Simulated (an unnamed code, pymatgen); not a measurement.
# Thermal motion in the pattern of TiIn4GaCo

Space group P4/mmm (no. 123), a = 4.4336 Å, c = 7.0366 Å.

| site | atom | x | y | z |
| --- | --- | --- | --- | --- |
| 4i | In | 1/2 | 0 | 0.7108 |
| 1c | Ga | 1/2 | 1/2 | 0 |
| 1b | Co | 0 | 0 | 1/2 |
| 1a | Ti | 0 | 0 | 0 |

The structure is made up (other elements in a known structure type) and was relaxed with DFT (PBE) in that symmetry; it need not be stable.

Calculated with pymatgen: kinematic powder X-ray diffraction, neutral independent atoms without anomalous dispersion, Lorentz-polarisation factor of an unpolarised beam without monochromator.

Radiation: Mo Kα (mean) X-rays, λ = 0.71073 Å; lines of intensity 1 or more, those present in all columns. Columns: (0) no thermal factor; (1) isotropic B of 0.83 Å² (In), 0.68 Å² (Ga), 0.89 Å² (Co) and 0.87 Å² (Ti); (2) isotropic B of 1.66 Å² (In), 1.36 Å² (Ga), 1.78 Å² (Co) and 1.74 Å² (Ti); (3) larger B, to be found. The cell is held.

| 2θ (°) | hkl | s² (Å⁻²) | I (0) | I (1) | I (2) | I (3) |
| --- | --- | --- | --- | --- | --- | --- |
| 5.79 | 001 | 0.0050 | 2.7 | 2.9 | 3.1 | 3.5 |
| 9.20 | 100 | 0.0127 | 1.1 | 1.1 | 1.2 | 1.3 |
| 10.87 | 101 | 0.0178 | 7.2 | 7.5 | 7.9 | 8.8 |
| 11.59 | 002 | 0.0202 | 10.3 | 10.7 | 11.2 | 12.1 |
| 13.02 | 110 | 0.0254 | 24.2 | 25.0 | 25.8 | 27.5 |
| 14.26 | 111 | 0.0305 | 14.3 | 14.8 | 15.2 | 16.1 |
| 17.43 | 003 | 0.0454 | 9.9 | 9.9 | 10.0 | 10.0 |
| 17.46 | 112 | 0.0456 | 100.0 | 100.0 | 100.0 | 100.0 |
| 18.45 | 200 | 0.0509 | 51.4 | 51.0 | 50.5 | 49.7 |
| 19.74 | 103 | 0.0582 | 1.6 | 1.6 | 1.6 | 1.5 |
| 21.46 | 211 | 0.0686 | 2.5 | 2.5 | 2.4 | 2.3 |
| 21.81 | 113 | 0.0709 | 10.0 | 9.5 | 9.0 | 8.2 |
| 21.84 | 202 | 0.0711 | 8.1 | 7.7 | 7.4 | 6.7 |
| 23.31 | 004 | 0.0808 | 6.0 | 5.7 | 5.4 | 4.8 |
| 25.48 | 203 | 0.0963 | 13.3 | 12.3 | 11.4 | 9.7 |
| 26.21 | 220 | 0.1017 | 18.4 | 16.8 | 15.3 | 12.7 |
| 28.74 | 222 | 0.1219 | 3.6 | 3.2 | 2.8 | 2.1 |
| 29.25 | 005 | 0.1262 | 2.3 | 2.0 | 1.7 | 1.3 |
| 29.36 | 310 | 0.1272 | 5.2 | 4.5 | 3.9 | 2.9 |
| 29.89 | 204 | 0.1317 | 11.1 | 9.6 | 8.4 | 6.3 |
| 29.96 | 311 | 0.1322 | 3.4 | 3.0 | 2.7 | 2.1 |

**Question.** What mean B follows from the first and last columns?

ln(I/I₀) falls as −2B s², with s = sin θ/λ. The slope over the lines that keep I > 1.5 is -6.54 Å², so B ≈ 3.27 Å². The last column used isotropic B of 3.32 Å² (In), 2.72 Å² (Ga), 3.56 Å² (Co) and 3.48 Å² (Ti); the stronger scatterers weigh most. In terms of ⟨u²⟩ = B/8π², that is 0.0414 Å².

Wall times in the study that this comes from, which may hold more runs than are used here (TiIn4GaCo), all on 4 threads of Intel Xeon Platinum 8259CL at 2.50GHz (Skylake/Cascade Lake), shared host:

| program | run | level | atoms | k-mesh | cutoff | runs | wall time |
| --- | --- | --- | --- | --- | --- | --- | --- |
| pymatgen | X-ray powder pattern | – | – | – | – | 4 | 2.4 to 3.2 s each |
| unnamed code | cell relaxation | PBE, spin-polarised | 7 | 6×6×4 | 420 eV | 1 | 1.9 min |

[A formula made up here can match a known compound.]
